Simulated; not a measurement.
## ZrSeS monolayer, Janus under biaxial strain in the plane of the sheet

Aim: how do the optical modes of ZrSeS monolayer, Janus shift and split under this strain?

Main program and level: unnamed code; DFT PBEsol, scalar-relativistic, plane waves, PAW; PAW set soft_1.

## Step 1: The starting structure

The cell holds 3 atoms: 1 Zr, 1 S and 1 Se. Its edges and angles: a = 3.750 Å, b = 3.750 Å, c = 30.000 Å, α = 90.0°, β = 90.0°, γ = 120.0°. Vacuum lies along c. The height across the vacuum is the one that the program set for its solve, not the one typed.

## Step 2: A rough relaxation first

A rough relaxation comes first, because large forces or stress need no tight tolerances yet. The program lengthens the typed cell of 20.0 Å along the normal to 30.0 Å, as its cut-off of the electrostatics needs, and moves no atom.

Input file input.yaml:

```yaml
crystal:
  lattice:
    - [3.75, 0.0, 0.0]
    - [-1.875, 3.2476, 0.0]
    - [0.0, 0.0, 20.0]
  atoms:
    - { symbol: Zr, position: [0.0, 0.0, 0.5] }
    - { symbol: S, position: [0.333333, 0.666667, 0.575] }
    - { symbol: Se, position: [0.666667, 0.333333, 0.42] }
  periodic: [true, true, false]
kpoints:
  mp_grid: { grid: [6, 6, 1] }
hamiltonian:
  xc: pbesol
  pseudopotentials: { kind: paw, paw: { folder: soft_1 }, xc_functional: pbe }
scf:
  occupations: { method: gaussian, width: 0.1 }
output:
  forces: true
  stress: true
  eigenvalues: true
relax:
  adjacent_minimum: "off"
  f_tol: 0.05
  max_steps: 80
  cell: { stress_2d_tol: 0.02 }
```

Command:

```console
dft run input.yaml --threads 4 --pin off --max-ram 16384MiB --backend cpu --events-out ev --progress --plain --runs-dir out
```

Numbers of over 12 decimals in the logs are rounded to 6 here.

The log of the run:

```text
[...]
F+E_penalty+E_count = -10442.08377247 eV   max|allowed force component| = 2.750e-2 eV/Å   (the final SCF, on the basis selected at the relaxed cell)
  cell:  # Å, volume = 354.7409 Å³
    - [3.695130, 0.0, 0]
    - [-1.847565, 3.200076, 0]
    - [0, 0, 30.0]
  atoms:
    - { symbol: Zr, position: [0, 0, 0.334899] }
    - { symbol: S, position: [0.333333, 0.666667, 0.380993] }
    - { symbol: Se, position: [0.666667, 0.333333, 0.280775] }
[key lines of the parts left out:]
SCF converged after 9 iterations
Free energy (F): -10442.083772 eV
Fermi energy:    -5.505456 eV
P = ½ c Tr σ = 0.0050 N/m
```

Run time: 12 s. Hardware: 4 threads of Arm Neoverse V1, shared host; peak memory 0.63 GiB.

The steps of the relaxation:

```tsv
step	energy less that of the first step (eV)	largest force component (eV/Å)	volume (Å³)
1	0.0000	1.1629	365.36
2	0.0269	1.4415	358.90
3	-0.0985	0.1103	356.37
4	-0.0997	0.0277	354.74
5*	-0.0996	0.0275	354.74
```

Relaxation steps marked * repeat the geometry before them on a plane-wave basis chosen anew for their cell, so energy and pressure can jump there. Relaxation step 2 was tried and not accepted.

The run keeps the 6 symmetry operations that it works with, so distortions that break them were not tested.

```tsv
cell as run	before	after	change
a (Å)	3.750	3.695	-1.5 %
b (Å)	3.750	3.695	-1.5 %
```

The atoms that moved most (Å, along periodic axes as changes of fractional coordinates times the final cell, across vacuum about the mean position):

```tsv
atom	dx	dy	dz	length
S2	0.000	0.000	-0.070	0.070
Zr1	0.000	0.000	0.047	0.047
Se3	0.000	0.000	0.023	0.023
```

The relaxed structure:

```xyz
3
Lattice="3.6951 0.0000 0.0000 -1.8476 3.2001 0.0000 0.0000 0.0000 30.0000" Properties=species:S:1:pos:R:3
Zr    0.0000    0.0000   10.0470
S     0.0000    2.1334   11.4298
Se    1.8476    1.0667    8.4233
```

This step gave:

* gap on the k-mesh: 0.6070 eV
* area per atom: 3.942 Å²

The relaxation ends with a largest force component of 0.028 eV/Å.

## Step 3: Bringing the structure to rest

The cell and atoms are relaxed, since residual forces and stress would shift the frequencies.

Input file input.yaml:

```yaml
crystal:
  lattice:
    - [3.6951295221, 0.0, 0.0]
    - [-1.847564761, 3.2000760364, 0.0]
    - [0.0, 0.0, 30.0]
  atoms:
    - { symbol: Zr, position: [0.0, 0.0, 0.3348986499] }
    - { symbol: S, position: [0.3333333333, 0.6666666667, 0.3809929149] }
    - { symbol: Se, position: [0.6666666667, 0.3333333333, 0.2807751019] }
  periodic: [true, true, false]
kpoints:
  mp_grid: { grid: [9, 9, 1] }
hamiltonian:
  xc: pbesol
  pseudopotentials: { kind: paw, paw: { folder: soft_1 }, xc_functional: pbe }
scf:
  occupations: { method: gaussian, width: 0.02 }
output:
  forces: true
  stress: true
  eigenvalues: true
  write_density: true
  write_potential: true
  elf: true
  volumetric_format: npy
relax:
  adjacent_minimum: "off"
  f_tol: 0.005
  max_steps: 80
  cell: { stress_2d_tol: 0.02 }
```

The log of the run:

```text
[...]
Crystal: 3 atoms, lattice volume = 354.741 Å³
Basis set: ecut = 420 eV, 6977 PW (Γ), exchange–correlation on 50×50×432 points (8 copies of the dense FFT grid, shifted against one another)
Bands: 21, of which v1, the nominal top of the filled ones, is band 17 counted from 1 (16 counted from 0)
Symmetry: 6 space group operations
[...]
k-points: 12 of 81 (time reversal used)
[...]
SCF iter   1: F=—  HF=-10442.754701 eV  |F-HF|=—  |Δ(HF+E_count)|=         —  Δρ=1.93e-2  dr2=2.07e0  ethr=3.10e-3  ⟨swp⟩=15.6  Hψ=2072  notcnv=0
[...]
SCF iter  10: F=-10442.100145 eV  HF=-10442.100145 eV  |F-HF|=5.64e-8  |Δ(HF+E_count)|=   3.92e-8  Δρ=3.21e-6  dr2=4.18e-8  ethr=2.94e-10  ⟨swp⟩=17.1  Hψ=3020  notcnv=0
SCF 1 converged in 10 iterations: F = -10442.100145 eV  dr2 = 4.18e-8
[...]
relax step   1: F+E_penalty+E_count = -10442.10014500 eV  Δ(F+E_penalty+E_count) = +0.000e0 eV  max|allowed force component| = 5.081e-2 eV/Å  Δτ_max = 0.0000 Å  P = -0.118 N/m  Ω = 354.741 Å³  fix = [c, alpha, beta]  reactions: c -0.000 N/m  (10 SCF iters, dr2 threshold 1.00e-7 eV, accepted)
Crystal: 3 atoms, lattice volume = 352.813 Å³
Basis set: ecut = 420 eV, 6905 PW (Γ), exchange–correlation on 50×50×432 points (8 copies of the dense FFT grid, shifted against one another)
[...]
SCF iter   7: F=-10442.099838 eV  HF=-10442.099838 eV  |F-HF|=1.22e-7  |Δ(HF+E_count)|=   3.68e-7  Δρ=5.15e-6  dr2=1.40e-7  ethr=4.75e-10  ⟨swp⟩=16.3  Hψ=2786  notcnv=0
SCF 2 converged in 7 iterations: F = -10442.099838 eV  dr2 = 1.40e-7
relax step   2: F+E_penalty+E_count = -10442.09983763 eV  Δ(F+E_penalty+E_count) = +3.074e-4 eV  max|allowed force component| = 1.200e-1 eV/Å  Δτ_max = 0.0182 Å  P = -0.170 N/m  Ω = 352.813 Å³  energy of the carried Pulay correction = +2.877e-5 eV  fix = [c, alpha, beta]  (7 SCF iters, dr2 threshold 1.61e-7 eV, rejected (line search))
Crystal: 3 atoms, lattice volume = 353.400 Å³
[...]
SCF iter  11: F=-10442.100667 eV  HF=-10442.100667 eV  |F-HF|=5.64e-11  |Δ(HF+E_count)|=    0.00e0  Δρ=4.52e-9  dr2=2.14e-13  ethr=1.00e-12  ⟨swp⟩=10.9  Hψ=1635  notcnv=0
SCF 3 converged in 11 iterations: F = -10442.100667 eV  dr2 = 2.14e-13
relax step   3: F+E_penalty+E_count = -10442.10066707 eV  Δ(F+E_penalty+E_count) = -5.221e-4 eV  max|allowed force component| = 9.019e-3 eV/Å  Δτ_max = 0.0079 Å  P = -0.054 N/m  Ω = 353.400 Å³  energy of the carried Pulay correction = +1.999e-5 eV  fix = [c, alpha, beta]  reactions: c -0.000 N/m  (11 SCF iters, accepted)
[...]
relax step   4: F+E_penalty+E_count = -10442.10068875 eV  Δ(F+E_penalty+E_count) = -2.168e-5 eV  max|allowed force component| = 5.053e-3 eV/Å  Δτ_max = 0.0005 Å  P = -0.014 N/m  Ω = 353.133 Å³  energy of the carried Pulay correction = +2.398e-5 eV  fix = [c, alpha, beta]  reactions: c -0.000 N/m  (6 SCF iters, dr2 threshold 5.08e-9 eV, accepted)
[...]
relax step   5: F+E_penalty+E_count = -10442.10069184 eV  Δ(F+E_penalty+E_count) = -3.084e-6 eV  max|allowed force component| = 5.682e-4 eV/Å  Δτ_max = 0.0002 Å  P = +0.000 N/m  Ω = 353.061 Å³  energy of the carried Pulay correction = +2.506e-5 eV  fix = [c, alpha, beta]  reactions: c +0.000 N/m  (6 SCF iters, dr2 threshold 1.60e-9 eV, accepted)
[...]
SCF iter   1: F=—  HF=-10442.100596 eV  |F-HF|=—  |Δ(HF+E_count)|=         —  Δρ=1.85e-6  dr2=8.72e-9  ethr=3.43e-7  ⟨swp⟩=6.0  Hψ=3232  notcnv=0
eigensolver tolerance schedule: the retry pair's looser diagonalisation over-reported the residual by 13351.82 of it (diagonalisation noise at an unbounded share of the residual, at the tolerance the schedule requests for it); recorded, not acted on — ethr = c·dr2/N_el stays at c = 1.0e-1
[...]
SCF iter   2: F=—  HF=-10442.100667 eV  |F-HF|=—  |Δ(HF+E_count)|=   7.15e-5  Δρ=1.66e-6  dr2=3.60e-8  ethr=2.57e-11  ⟨swp⟩=5.9  Hψ=899  notcnv=0
[...]
SCF iter   8: F=-10442.100667 eV  HF=-10442.100667 eV  |F-HF|=4.00e-11  |Δ(HF+E_count)|=    0.00e0  Δρ=1.46e-8  dr2=2.11e-12  ethr=1.00e-12  ⟨swp⟩=11.2  Hψ=1569  notcnv=0
SCF 6 converged in 8 iterations: F = -10442.100667 eV  dr2 = 2.11e-12
relax step   6: F+E_penalty+E_count = -10442.10066735 eV  Δ(F+E_penalty+E_count) = +2.449e-5 eV  max|allowed force component| = 5.780e-4 eV/Å  Δτ_max = 0.0000 Å  P = +0.000 N/m  Ω = 353.061 Å³  fix = [c, alpha, beta]  reactions: c +0.000 N/m  stress off target by 1.08e-4 N/m on what of the cell is left free  SCF on the basis re-selected at this cell (its energy is not comparable with the rows above)  (8 SCF iters)
[...]
WARN: The output density's exchange-correlation potential varies sharply where the density is thin. Do not read a vacuum level from v_tot or v_xc, or from such a field of the output density. On a cell that repeats whose density bears no net charge and no dipole along the vacuum's axis use v_es (v_loc + v_h of the components); under efield.dipole_correction with no amplitude use v_es + v_field, which holds any externa [...]
SCF converged after 8 iterations
Free energy (F): -10442.100667 eV
[...]
Internal energy: -10442.100667 eV  (E = F + TS)
E sigma→0 (E₀):  -10442.100667 eV
Fermi energy:    -5.487883 eV
[...]
--- Forces (eV/Å), atoms counted from 1 ---
  atom   1  Zr     0.00000000     0.00000000    -0.00055421
  atom   2  S     -0.00000000     0.00000000     0.00057793
  atom   3  Se     0.00000000    -0.00000000    -0.00002393
  max |Σ_I F_I| component: 2.08e-7 eV/Å
--- 2D stress c σ (N/m, compression-positive) ---
        0.000108       0.000000      -0.000000
        0.000000       0.000108      -0.000000
       -0.000000      -0.000000       0.000000
  P = ½ c Tr σ = 0.0001 N/m
--- Band table (eV; the first three rows and the last of 12) ---
  k-point 0: bands = [... 13 lower, -8.7177, -7.0417, -5.7859, -5.7859, -4.5912, -4.5912, -3.8031, -0.9780]
  k-point 1: bands = [... 13 lower, -8.6540, -6.8610, -6.5945, -6.1806, -4.5182, -4.1314, -3.5616, -1.6071]
  k-point 2: bands = [... 13 lower, -8.5356, -8.0799, -6.6573, -6.5722, -4.7582, -3.5071, -3.1943, -1.8227]
  k-point 11: bands = [... 13 lower, -9.2855, -8.0893, -7.8767, -7.8104, -3.8167, -3.2943, -3.0396, -1.0957]
--- Relaxed structure (5 steps of the walk, 4 accepted, 1 SCFs on fresh bases) ---
[...]
cell:  # Å, volume = 353.0608 Å³
    - [3.686369, -2.879903335294785e-11, 0]
    - [-1.843185, 3.192489, 0]
    - [0, 0, 30.0]
  atoms:
    - { symbol: Zr, position: [0, 0, 0.334926] }
    - { symbol: S, position: [0.333333, 0.666667, 0.381235] }
    - { symbol: Se, position: [0.666667, 0.333333, 0.280506] }
```

The job ended after 21 s (4 threads; peak memory 0.66 GiB).

Relaxation path:

```tsv
step	energy less that of the first step (eV)	largest force component (eV/Å)	volume (Å³)
1	0.0000	0.0508	354.74
2	0.0003	0.1200	352.81
3	-0.0005	0.0090	353.40
4	-0.0005	0.0051	353.13
5	-0.0005	0.0006	353.06
6*	-0.0005	0.0006	353.06
```

Relaxation steps marked * repeat the geometry before them on a plane-wave basis chosen anew for their cell, so energy and pressure can jump there. Relaxation step 2 was tried and not accepted.

Forces are held to the 6 operations that the run works with; a distortion that breaks them can't arise in this run.

```tsv
cell as run	before	after	change
a (Å)	3.695	3.686	-0.2 %
b (Å)	3.695	3.686	-0.2 %
```

The relaxed structure:

```xyz
3
Lattice="3.6864 0.0000 0.0000 -1.8432 3.1925 0.0000 0.0000 0.0000 30.0000" Properties=species:S:1:pos:R:3
Zr    0.0000    0.0000   10.0478
S     0.0000    2.1283   11.4371
Se    1.8432    1.0642    8.4152
```

Numbers from this step:

```
gap on the k-mesh : 0.5967 eV
area per atom     : 3.923 Å²
```

ELF in the ac plane at fractional y = 0.333, with atoms of Se within 0.2 Å of it. It is the smooth field of the valence electrons, not physical close to the nuclei.

Values, 24 rows by 14 columns, each cell a mean:
```
0.00 0.00 0.00 0.00 0.00 0.00 0.00 0.00 0.00 0.00 0.00 0.00 0.00 0.00
0.00 0.00 0.00 0.00 0.00 0.00 0.00 0.00 0.00 0.00 0.00 0.00 0.00 0.00
0.00 0.00 0.00 0.00 0.00 0.00 0.00 0.00 0.00 0.00 0.00 0.00 0.00 0.00
0.00 0.00 0.00 0.00 0.00 0.00 0.00 0.00 0.00 0.00 0.00 0.00 0.00 0.00
0.00 0.00 0.00 0.00 0.00 0.00 0.00 0.00 0.00 0.00 0.00 0.00 0.00 0.00
0.00 0.00 0.00 0.00 0.00 0.00 0.00 0.00 0.00 0.00 0.00 0.00 0.00 0.00
0.00 0.00 0.00 0.00 0.00 0.00 0.00 0.00 0.00 0.00 0.00 0.00 0.00 0.00
0.00 0.00 0.00 0.00 0.00 0.00 0.00 0.00 0.00 0.00 0.00 0.00 0.00 0.00
0.00 0.00 0.00 0.00 0.00 0.00 0.00 0.00 0.00 0.00 0.00 0.00 0.00 0.00
0.00 0.00 0.00 0.00 0.00 0.00 0.00 0.00 0.00 0.00 0.00 0.00 0.00 0.00
0.00 0.00 0.00 0.00 0.00 0.00 0.00 0.00 0.00 0.00 0.00 0.00 0.00 0.00
0.00 0.00 0.00 0.00 0.00 0.00 0.00 0.00 0.00 0.00 0.00 0.00 0.00 0.00
0.00 0.01 0.01 0.01 0.01 0.00 0.00 0.00 0.00 0.00 0.00 0.00 0.00 0.00
0.19 0.27 0.30 0.29 0.23 0.14 0.06 0.02 0.01 0.00 0.00 0.01 0.03 0.09
0.67 0.75 0.79 0.77 0.71 0.56 0.33 0.15 0.05 0.02 0.03 0.08 0.24 0.46
0.28 0.33 0.36 0.34 0.29 0.24 0.19 0.17 0.17 0.18 0.17 0.16 0.17 0.21
0.34 0.19 0.12 0.15 0.27 0.45 0.60 0.66 0.62 0.58 0.60 0.66 0.63 0.53
0.58 0.28 0.11 0.19 0.47 0.71 0.79 0.74 0.57 0.47 0.51 0.69 0.78 0.77
0.16 0.04 0.01 0.03 0.10 0.29 0.47 0.58 0.64 0.66 0.65 0.61 0.52 0.38
0.00 0.00 0.00 0.00 0.00 0.01 0.03 0.05 0.07 0.08 0.08 0.06 0.04 0.02
0.00 0.00 0.00 0.00 0.00 0.00 0.00 0.00 0.00 0.00 0.00 0.00 0.00 0.00
0.00 0.00 0.00 0.00 0.00 0.00 0.00 0.00 0.00 0.00 0.00 0.00 0.00 0.00
0.00 0.00 0.00 0.00 0.00 0.00 0.00 0.00 0.00 0.00 0.00 0.00 0.00 0.00
0.00 0.00 0.00 0.00 0.00 0.00 0.00 0.00 0.00 0.00 0.00 0.00 0.00 0.00
```
Columns run along a (3.7 Å), rows up along c (30.0 Å). Atoms in or near the plane, at fractional coordinates: Se at (0.67, 0.28).

Valence density in the ac plane at fractional y = 0.333, with atoms of Se within 0.2 Å of it. It is the smooth field of the valence electrons, not physical close to the nuclei.

Ten steps, logarithmic in the rise over the least value, from '0' (0 e/Å³) to '9' (19 e/Å³), each cell a mean:
```
00000000000000
00000000000000
00000000000000
00000000000000
00000000000000
00000000000000
00000000000000
00000000000000
00000000000000
00000000000000
00000000000000
00000000000000
00000000000000
00000000000000
11221100000001
12222110000011
11111123565322
10001134899632
00000000010000
00000000000000
00000000000000
00000000000000
00000000000000
00000000000000
```
Columns run along a (3.7 Å), rows up along c (30.0 Å). Atoms in or near the plane, at fractional coordinates: Se at (0.67, 0.28).

Electrostatic potential energy in the ac plane at fractional y = 0.333, with atoms of Se within 0.2 Å of it. With pseudopotentials it is smooth inside the atoms' cores, unlike the true potential.

Ten even steps from '0' (-12 eV) to '9' (0 eV), each cell a mean:
```
99999999999999
99999999999999
99999999999999
99999999999999
99999999999999
99999999999999
99999999999999
99999999999999
99999999999999
99999999999999
99999999999999
99999999999999
99999999999999
99999999999999
65456788999987
20001356777764
32223321122123
78887410344002
99999998888899
99999999999999
99999999999999
99999999999999
99999999999999
99999999999999
```
Columns run along a (3.7 Å; values clipped at the 3rd and 97th percentile), rows up along c (30.0 Å). Atoms in or near the plane, at fractional coordinates: Se at (0.67, 0.28).

## Step 4: Bringing the structure to rest

The relaxation is repeated from its end, on the mesh and smearing that suit the cell and gap now reached.

input.yaml, the sections that differ from step 3:

```yaml
crystal:
  lattice:
    - [3.6863691392, 0.0, 0.0]
    - [-1.8431845696, 3.1924893223, 0.0]
    - [0.0, 0.0, 30.0]
  atoms:
    - { symbol: Zr, position: [0.0, 0.0, 0.3349255223] }
    - { symbol: S, position: [0.3333333333, 0.6666666667, 0.3812351348] }
    - { symbol: Se, position: [0.6666666667, 0.3333333333, 0.2805060096] }
  periodic: [true, true, false]
kpoints:
  mp_grid: { grid: [12, 12, 1] }
# hamiltonian, scf, output, relax: as in step 3
```

The log of the run:

```text
[...]
Crystal: 3 atoms, lattice volume = 353.061 Å³
Basis set: ecut = 420 eV, 6905 PW (Γ), exchange–correlation on 50×50×432 points (8 copies of the dense FFT grid, shifted against one another)
Bands: 21, of which v1, the nominal top of the filled ones, is band 17 counted from 1 (16 counted from 0)
Symmetry: 6 space group operations
[...]
k-points: 19 of 144 (time reversal used)
[...]
--- Relaxed structure (1 steps of the walk, 1 accepted, 1 SCFs on fresh bases) ---
[...]
cell:  # Å, volume = 353.0608 Å³
    - [3.686369, 0.0, 0.0]
    - [-1.843185, 3.192489, 0.0]
    - [0.0, 0.0, 30.0]
  atoms:
    - { symbol: Zr, position: [0.0, 0.0, 0.3349255223] }
    - { symbol: S, position: [0.333333, 0.666667, 0.3812351348] }
    - { symbol: Se, position: [0.666667, 0.333333, 0.2805060096] }
[key lines of the parts left out:]
SCF converged after 8 iterations
Free energy (F): -10442.102356 eV
Fermi energy:    -5.498601 eV
P = ½ c Tr σ = -0.0186 N/m
```

Wall time 12 s (4 threads); peak memory 0.67 GiB; 45 s of CPU time.

Little changed from the start: no atom moved by 0.005 Å and no cell edge by 0.1 %.

This step gave:

```
gap on the k-mesh : 0.5774 eV
```

(Part 1 of 3 ends here.)

[Logs are printed without paths, hosts, clocks, repeated set-up lines and the standing remarks that a program may print on its own settings, such as how far it seeks lower states.]

[Hosts, paths, dates, database ids (printed as entryN), source tags and the programs' standing remarks are cut or masked in the printed files.]
